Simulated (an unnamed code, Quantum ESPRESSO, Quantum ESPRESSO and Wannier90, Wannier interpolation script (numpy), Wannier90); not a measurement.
# Berry curvature and Hall response of 1 ML V on Au(001), 1 substrate layers

Aim: the intrinsic anomalous Hall and Nernst conductivities of 1 ML V on Au(001), 1 substrate layers, and how far they are converged.

Method: PBE, plane waves, spinors with spin–orbit coupling; Wannier interpolation, in Quantum ESPRESSO and Wannier90.

### Step 1. Set-up

The cell holds 2 atoms: 1 Au and 1 V. Cell: a = 2.878 Å, b = 2.878 Å, c = 15.892 Å, α = 90.0°, β = 90.0°, γ = 90.0°. pseudomorphic film on the measured substrate lattice, hard-sphere layer spacings, unrelaxed, 14 A of vacuum. Vacuum lies along c.

 

### Step 2. The state with spin–orbit coupling

Without spin–orbit coupling the anomalous Hall conductivity of a collinear magnet vanishes, so the run uses two-component states. It also sets the energy scale for the windows of the Wannier step. With the coupling on, the direction of the moments lowers the symmetry and decides which components may be finite.

Starting order: parallel moments, majority spin along (0.00, 0.00, 1.00).

Contents of scf.in:

```
&control
  calculation = 'scf', prefix = 'w', outdir = './tmp', pseudo_dir = './pseudo'
/
&system
  ibrav = 0, nat = 2, ntyp = 2
  ecutwfc = 71
  occupations = 'smearing', smearing = 'fd', degauss = 0.003675
  nbnd = 55
  noncolin = .true., lspinorb = .true.
  starting_magnetization(2) = 0.173, angle1(2) = 0.0000, angle2(2) = 0.0000
/
&electrons
  conv_thr = 1e-09, mixing_beta = 0.4, mixing_mode = 'plain', electron_maxstep = 100
/
CELL_PARAMETERS angstrom
 2.87792500 0.00000000 0.00000000
 0.00000000 2.87792500 0.00000000
 0.00000000 0.00000000 15.89246000
ATOMIC_SPECIES
 Au 1.0 Au.upf
 V 1.0 V.upf
ATOMIC_POSITIONS crystal
 Au 0.00000000 0.00000000 0.44046000
 V 0.50000000 0.50000000 0.55954000
K_POINTS automatic
 7 7 1 0 0 0
```

Launch:

```
> OMP_NUM_THREADS=1 mpirun -n 2 pw.x -nk 2 -in scf.in > scf.out
```

What it wrote:

```text
[excerpt: banner, timings and solver notes left out]
Program PWSCF v.7.5 starts
     bravais-lattice index     =            0
     lattice parameter (alat)  =       5.4385  a.u.
     unit-cell volume          =     888.2734 (a.u.)^3
     number of atoms/cell      =            2
     number of atomic types    =            2
     number of electrons       =        32.00
     number of Kohn-Sham states=           55
     kinetic-energy cutoff     =      71.0000  Ry
     charge density cutoff     =     284.0000  Ry
     scf convergence threshold =      1.0E-09
     mixing beta               =       0.4000
     number of iterations used =            8  plain     mixing
     Exchange-correlation= PBE
                           (   1   4   3   4   0   0   0)
     Noncollinear calculation with spin-orbit
     celldm(1)=   5.438490  celldm(2)=   0.000000  celldm(3)=   0.000000
     celldm(4)=   0.000000  celldm(5)=   0.000000  celldm(6)=   0.000000
     crystal axes: (cart. coord. in units of alat)
               a(1) = (   1.000000   0.000000   0.000000 )
               a(2) = (   0.000000   1.000000   0.000000 )
               a(3) = (   0.000000   0.000000   5.522194 )
     reciprocal axes: (cart. coord. in units 2 pi/alat)
               b(1) = (  1.000000  0.000000  0.000000 )
               b(2) = (  0.000000  1.000000  0.000000 )
               b(3) = (  0.000000  0.000000  0.181087 )
     PseudoPot. # 1 for Au read from file:
     ./pseudo/Au.upf
     Pseudo is Norm-conserving + core correction, Zval = 19.0
     Generated using ONCVPSP code by D. R. Hamann
     PseudoPot. # 2 for V  read from file:
     ./pseudo/V.upf
     Pseudo is Norm-conserving + core correction, Zval = 13.0
     Generated using ONCVPSP code by D. R. Hamann
     atomic species   valence    mass     pseudopotential
     Au               19.00     1.00000     Au( 1.00)
     V                13.00     1.00000     V ( 1.00)
      8 Sym. Ops. (no inversion) found
   Cartesian axes
     site n.     atom                  positions (alat units)
         1        Au     tau(   1) = (   0.0000000   0.0000000   2.4323055  )
         2        V      tau(   2) = (   0.5000000   0.5000000   3.0898884  )
     number of k points=    10  Fermi-Dirac smearing, width (Ry)=  0.0037
                       cart. coord. in units 2pi/alat
        k(    1) = (   0.0000000   0.0000000   0.0000000), wk =   0.0204082
        k(    2) = (   0.0000000   0.1428571   0.0000000), wk =   0.0816327
[... cut ...]
    -2.6073  -2.5338  -1.8862  -1.6348  -0.1793   0.4114   0.8076   1.0276
     1.1241   1.4561   2.7576   3.0547   3.1668   3.2506   3.4913   4.5700
     6.3333   7.0611   7.9287   8.2222   8.5367   8.5470   8.7385   8.8940
     9.6518  10.1201  10.6536  10.9062  11.0273  11.2478  11.4244
          k = 0.2857 0.4286 0.0000 (  8959 PWs)   bands (ev):
  -104.2948-104.2500 -67.9653 -67.9420 -64.0231 -61.4103 -51.4936 -51.4527
   -51.4179 -51.4048 -38.3203 -37.9468 -37.7215 -35.6400 -35.1518 -35.0975
    -4.5750  -4.4008  -4.3090  -4.2074  -3.3722  -3.1982  -2.8640  -2.5987
    -2.4478  -2.0379  -0.4691  -0.0230   0.2540   0.5763   0.8092   1.1115
     1.5892   2.1068   2.4794   3.1307   3.5172   4.0329   4.7789   4.8929
     5.9722   6.1113   7.2027   8.3484   8.6332   9.3317   9.9433  10.2685
    10.4147  10.5855  10.9873  11.0420  11.4881  11.6647  12.3807
          k = 0.4286 0.4286 0.0000 (  8974 PWs)   bands (ev):
  -104.2934-104.2486 -67.9703 -67.9471 -64.0148 -61.4018 -51.5143 -51.4635
   -51.4359 -51.4130 -38.3495 -37.9402 -37.7591 -35.6684 -35.1911 -35.0898
    -4.8905  -4.7829  -4.4175  -4.3045  -3.5734  -3.3989  -2.9576  -2.6301
    -0.9647  -0.8397  -0.4189   0.1144   0.5003   0.6974   1.3164   1.7490
     1.9608   2.4236   2.9624   3.8975   4.2796   4.5896   4.8952   6.0974
     6.3261   7.1792   8.3161   8.9138   9.1419   9.5805  10.1595  10.2891
    10.3371  11.2542  11.3036  11.7322  11.7944  12.0097  12.0447
     the Fermi energy is     1.2199 ev
!    total energy              =    -442.86697661 Ry
     estimated scf accuracy    <          6.2E-10 Ry
     smearing contrib. (-TS)   =      -0.00183236 Ry
     internal energy E=F+TS    =    -442.86514425 Ry
     The total energy is F=E-TS. E is the sum of the following terms:
     one-electron contribution =   -1476.67265131 Ry
     hartree contribution      =     734.25322279 Ry
     xc contribution           =     -73.50390073 Ry
     ewald contribution        =     373.05818500 Ry
     total magnetization       =     0.00     0.00     3.16 Bohr mag/cell
     absolute magnetization    =     3.20 Bohr mag/cell
     convergence has been achieved in  18 iterations
     XML data file, charge density, pseudopotentials, collected wavefunctions
     Called by init_run:
     Called by electrons:
     Called by c_bands:
     Called by *egterg:
     Called by h_psi:
                                        0.00s GPU  (     410 calls)
     General routines
     Parallel routines
=------------------------------------------------------------------------------=
   JOB DONE.
=------------------------------------------------------------------------------=
=------------------------------------------------------------------------------=
   JOB DONE.
=------------------------------------------------------------------------------=
```

It took 2.1 min on 2 MPI ranks of Arm Neoverse V2, shared host.

This step gave:

| Property | Result |
| --- | --- |
| Fermi energy | 1.220 eV |
| magnetization | 0, 0, 3.16 μB |
| absolute magnetization | 3.2 μB |

Spin moment in the sphere by atom:

```tsv
atom	x (μB)	y (μB)	z (μB)	size
Au1	0.00	0.00	0.07	0.07
V2	0.00	0.00	2.52	2.52
```

The run ends ferromagnetic, in the typed pattern.

### Step 3. Reference path

A path that lies mostly off the mesh serves as the test of the interpolation.

Contents of bands.in:

```
&control
  calculation = 'bands', prefix = 'w', outdir = './tmp', pseudo_dir = './pseudo', verbosity = 'low'
/
&system
  ibrav = 0, nat = 2, ntyp = 2
  ecutwfc = 71
  occupations = 'smearing', smearing = 'fd', degauss = 0.003675
  nbnd = 55
  noncolin = .true., lspinorb = .true.
  starting_magnetization(2) = 0.173, angle1(2) = 0.0000, angle2(2) = 0.0000
/
&electrons
  conv_thr = 1e-09, mixing_beta = 0.4, mixing_mode = 'plain', electron_maxstep = 100, diago_full_acc = .true.
/
CELL_PARAMETERS angstrom
 2.87792500 0.00000000 0.00000000
 0.00000000 2.87792500 0.00000000
 0.00000000 0.00000000 15.89246000
ATOMIC_SPECIES
 Au 1.0 Au.upf
 V 1.0 V.upf
ATOMIC_POSITIONS crystal
 Au 0.00000000 0.00000000 0.44046000
 V 0.50000000 0.50000000 0.55954000
K_POINTS crystal_b
4
 0.00000000 0.00000000 0.00000000 10
 0.00000000 0.50000000 0.00000000 10
 0.50000000 0.50000000 0.00000000 10
 0.00000000 0.00000000 0.00000000 10
```

Launch:

```
> OMP_NUM_THREADS=1 mpirun -n 2 pw.x -nk 2 -in bands.in > bands.out
```

What it wrote:

```text
[excerpt: banner, timings and solver notes left out]
[banner, memory and clock lines left out]
     bravais-lattice index     =            0
     lattice parameter (alat)  =       5.4385  a.u.
     unit-cell volume          =     888.2734 (a.u.)^3
     number of atoms/cell      =            2
     number of atomic types    =            2
     number of electrons       =        32.00
     number of Kohn-Sham states=           55
     kinetic-energy cutoff     =      71.0000  Ry
     charge density cutoff     =     284.0000  Ry
     Exchange-correlation= PBE
[...]
-104.3014-104.2567 -67.9412 -67.9191 -64.0622 -61.4508 -51.4077 -51.3854
   -51.3761 -51.3251 -38.1611 -37.9793 -37.5565 -35.4760 -35.1351 -34.9826
    -6.4403  -6.1701  -4.9864  -4.9044  -4.5607  -4.1630  -2.5376  -2.4398
    -2.1303  -2.0950  -1.1940  -1.1651  -1.0887  -1.0028  -0.3894   0.2651
     1.5040   1.5884   1.6008   2.0406   2.2721   2.2792   3.1940   3.8577
     3.9341   4.2111   5.2880   5.5368   5.6547   5.8591   7.4571   7.6715
     8.4372   8.7867  11.4456  11.7181  12.6075  12.9288  13.0370
     XML data file, pseudopotentials, collected wavefunctions
                                        0.00s GPU  (     642 calls)
                                        0.00s GPU  (     642 calls)
```

It took 2.8 min on 2 MPI ranks.

### Step 4. Non-self-consistent run

This interface needs every point of a uniform mesh, without symmetry, and many empty states for the outer window.

Contents of nscf.in:

```
&control
  calculation = 'nscf', prefix = 'w', outdir = './tmp', pseudo_dir = './pseudo', verbosity = 'low'
/
&system
  ibrav = 0, nat = 2, ntyp = 2
  ecutwfc = 71
  occupations = 'smearing', smearing = 'fd', degauss = 0.003675
  nbnd = 176
  noncolin = .true., lspinorb = .true.
  starting_magnetization(2) = 0.173, angle1(2) = 0.0000, angle2(2) = 0.0000
  nosym = .true., noinv = .true.
/
&electrons
  conv_thr = 1e-09, mixing_beta = 0.4, mixing_mode = 'plain', electron_maxstep = 100, diago_full_acc = .true.
/
CELL_PARAMETERS angstrom
 2.87792500 0.00000000 0.00000000
 0.00000000 2.87792500 0.00000000
 0.00000000 0.00000000 15.89246000
ATOMIC_SPECIES
 Au 1.0 Au.upf
 V 1.0 V.upf
ATOMIC_POSITIONS crystal
 Au 0.00000000 0.00000000 0.44046000
 V 0.50000000 0.50000000 0.55954000
K_POINTS crystal
25
 0.0000000000 0.0000000000 0.0000000000 0.04000000
 0.0000000000 0.2000000000 0.0000000000 0.04000000
 0.0000000000 0.4000000000 0.0000000000 0.04000000
 ... (the rest of the uniform mesh)
```

Launch:

```
> OMP_NUM_THREADS=1 mpirun -n 2 pw.x -nk 2 -in nscf.in > nscf.out
```

What it wrote:

```text
[excerpt: banner, timings and solver notes left out]
[banner, memory and clock lines left out]
     bravais-lattice index     =            0
     lattice parameter (alat)  =       5.4385  a.u.
     unit-cell volume          =     888.2734 (a.u.)^3
     number of atoms/cell      =            2
     number of atomic types    =            2
     number of electrons       =        32.00
     number of Kohn-Sham states=          176
     kinetic-energy cutoff     =      71.0000  Ry
     charge density cutoff     =     284.0000  Ry
[...]
32.1775  32.2378  32.3517  32.3760  32.6570  32.8655  32.9394  33.0720
    33.1565  33.3096  33.3536  33.6975  33.8295  33.8728  33.9595  34.0821
    34.4377  34.4790  34.6428  34.8186  34.8488  34.9249  35.0833  35.2153
    35.3221  35.6998  35.7735  36.0630  36.1164  36.2100  36.3867  36.5237
    36.7401  37.0208  37.1166  37.4729  37.5851  38.0523  38.2942  38.4277
     the Fermi energy is     1.2675 ev
     (compare with:     1.2199 eV, computed in scf)
     XML data file, pseudopotentials, collected wavefunctions
                                        0.00s GPU  (     669 calls)
                                        0.00s GPU  (     669 calls)
```

Wall time 14 min (2 MPI ranks); 27 min of CPU time.

### Step 5. The interface to Wannier90

Overlaps between neighbouring points give spreads and the position operator; the spin matrices serve the spin current.

Contents of pw2wan.in:

```
&inputpp
  outdir = './tmp', prefix = 'w', seedname = 'w'
  write_mmn = .true., write_amn = .true., write_spn = .true., spn_formatted = .true.
/
```

Launch:

```
> OMP_NUM_THREADS=1 mpirun -n 2 pw2wannier90.x -in pw2wan.in > pw2wannier90.out
```

What it wrote:

```text
[excerpt: banner, timings and solver notes left out]
[banner, memory and clock lines left out]
     Reading nscf_save data
     ./tmp/w.save/
     IMPORTANT: XC functional enforced from input :
     Exchange-correlation= PBE
                           (   1   4   3   4   0   0   0)
     Any further DFT definition will be discarded
     Please, verify this is what you really want
     Reading collected, re-writing distributed wavefunctions
      Spin CASE ( non-collinear )
  Wannier mode is: standalone
  -----------------
  *** Reading nnkp
  -----------------
[...]
0.000000    0.000000    2.432306  1  1  1    1.000000
[... cut ...]
  *** Compute  A projections
  Number of local k points =       25
  AMN calculated
  ---------------
  *** Compute  M
  ---------------
  Number of local k points =       25
  MMN calculated
  ------------------
  *** Compute  Spin
  ------------------
  Number of local k points =       25
  SPIN calculated
  *** Orbital terms are not computed
  *** SHC terms are not computed
  ----------------
  *** Write bands
  ----------------
  *** Plot info is not printed
  *** Parity info is not printed
  ------------
  *** Stop pp
  ------------
     Internal routines:
     Internal routines:
```

The job ended after 87 s (2 MPI ranks; 2.9 min of CPU time).

### Step 6. Subspace and localisation

Wannier90 first disentangles the subspace, then fixes the gauge.

Contents of w.win:

```
num_wann = 36
num_bands = 160
exclude_bands = 1-16
dis_win_max = 37.46
dis_froz_max = 4.22
dis_num_iter = 200
dis_conv_tol = 1e-7
dis_mix_ratio = 0.8
num_iter = 200
conv_tol = 1e-6
conv_window = 4
num_print_cycles = 50
guiding_centres = true
spinors = true
spn_formatted = true
write_u_matrices = true
begin projections
f=0.000000,0.000000,0.440460:s;p;d
f=0.500000,0.500000,0.559540:s;p;d
end projections
begin unit_cell_cart
ang
 2.87792500 0.00000000 0.00000000
 0.00000000 2.87792500 0.00000000
 0.00000000 0.00000000 15.89246000
end unit_cell_cart
begin atoms_frac
Au 0.00000000 0.00000000 0.44046000
V 0.50000000 0.50000000 0.55954000
end atoms_frac
mp_grid = 5 5 1
begin kpoints
 0.0000000000 0.0000000000 0.0000000000
 0.0000000000 0.2000000000 0.0000000000
 0.0000000000 0.4000000000 0.0000000000
 ... (the rest of the uniform mesh)
end kpoints
```

Launch:

```
> OMP_NUM_THREADS=1 mpirun -n 2 wannier90.x w > wannier90.out
```

What it wrote:

```text
[excerpt: banners, tables of k-points and intermediate centres left out]
                                    SYSTEM
                                    ------
                              Lattice Vectors (Ang)
                    a_1     2.877925   0.000000   0.000000
                    a_2     0.000000   2.877925   0.000000
                    a_3     0.000000   0.000000  15.892460
                   Unit Cell Volume:     131.62854  (Ang^3)
                        Reciprocal-Space Vectors (Ang^-1)
                    b_1     2.183235   0.000000   0.000000
                    b_2     0.000000   2.183235   0.000000
                    b_3     0.000000   0.000000   0.395356
 *----------------------------------------------------------------------------*
 |   Site       Fractional Coordinate          Cartesian Coordinate (Ang)     |
 +----------------------------------------------------------------------------+
 | au   1   0.00000   0.00000   0.44046   |    0.00000   0.00000   6.99999    |
 | v    1   0.50000   0.50000   0.55954   |    1.43896   1.43896   8.89247    |
 *----------------------------------------------------------------------------*
                                ------------
                                K-POINT GRID
[... cut ...]
  WF centre and spread   18  (  0.091295, -0.188063,  6.969456 )     0.89103439
  WF centre and spread   19  (  1.532593,  1.532030, -7.513437 )     1.21090856
  WF centre and spread   20  (  1.355865,  1.524328, -7.666089 )     1.22049688
  WF centre and spread   21  (  1.783069,  1.887882, -6.201403 )     1.48346891
  WF centre and spread   22  (  0.964283,  1.907588, -6.562239 )     1.28368224
  WF centre and spread   23  (  0.832892,  1.423083, -6.292619 )     1.48617134
  WF centre and spread   24  (  1.925163,  1.792012, -6.270400 )     1.38879815
  WF centre and spread   25  (  1.754643,  0.877869, -6.397140 )     1.42155301
  WF centre and spread   26  (  1.102859,  0.963533, -6.238521 )     1.40059981
  WF centre and spread   27  (  1.542819,  1.682917, -7.020092 )     0.94094565
  WF centre and spread   28  (  1.251328,  1.452474, -7.050263 )     0.89601765
  WF centre and spread   29  (  1.156697,  1.466597, -7.138537 )     0.93320734
  WF centre and spread   30  (  1.738940,  1.551321, -7.103400 )     0.96066891
  WF centre and spread   31  (  1.451582,  1.172241, -7.120118 )     0.92011846
  WF centre and spread   32  (  1.326946,  1.130338, -7.117231 )     0.96896025
  WF centre and spread   33  (  1.603530,  1.443358, -7.008058 )     0.78642910
  WF centre and spread   34  (  1.438238,  1.606812, -7.037657 )     0.79873202
  WF centre and spread   35  (  1.281394,  1.456920, -6.939583 )     0.84314121
  WF centre and spread   36  (  1.853467,  1.018897, -6.859278 )     1.16367983
  Sum of centres and spreads ( 25.911877, 25.874534,  1.295084 )    39.55292570
         Spreads (Ang^2)       Omega I      =    30.840601648
        ================       Omega D      =     0.022874645
                               Omega OD     =     8.689449404
    Final Spread (Ang^2)       Omega Total  =    39.552925696
 Writing checkpoint file w.chk... done
 *---------------------------------------------------------------------------*
 |                               PLOTTING                                    |
 *---------------------------------------------------------------------------*
 *===========================================================================*
 *===========================================================================*
 All done: wannier90 exiting
```

Wannier90's subspace iteration was stopped at its cap, which is common practice; the check of the interpolation is the first test of the model.

This step gave:

* gauge-invariant spread: 30.84 Å²
* diagonal spread: 0.02287 Å²
* off-diagonal spread: 8.689 Å²
* total spread: 39.55 Å²

[end of part 1 of 3]

[Logs and program files are shortened in this print: banners, set-up blocks, solver, clock and traceback lines can be left out without a mark of their own.]

[Logs are printed without paths, hosts, clocks, repeated set-up lines and the standing remarks that a program may print on its own settings, such as how far it seeks lower states.]

[Hosts, paths, dates, database ids (printed as entryN), source tags and the programs' standing remarks are cut or masked in the printed files.]

[Where a cell is said to come from a database of computed structures, the database is the Materials Project.]

[Lattice constants of own cells that a recipe calls measured were typed without a cited source.]
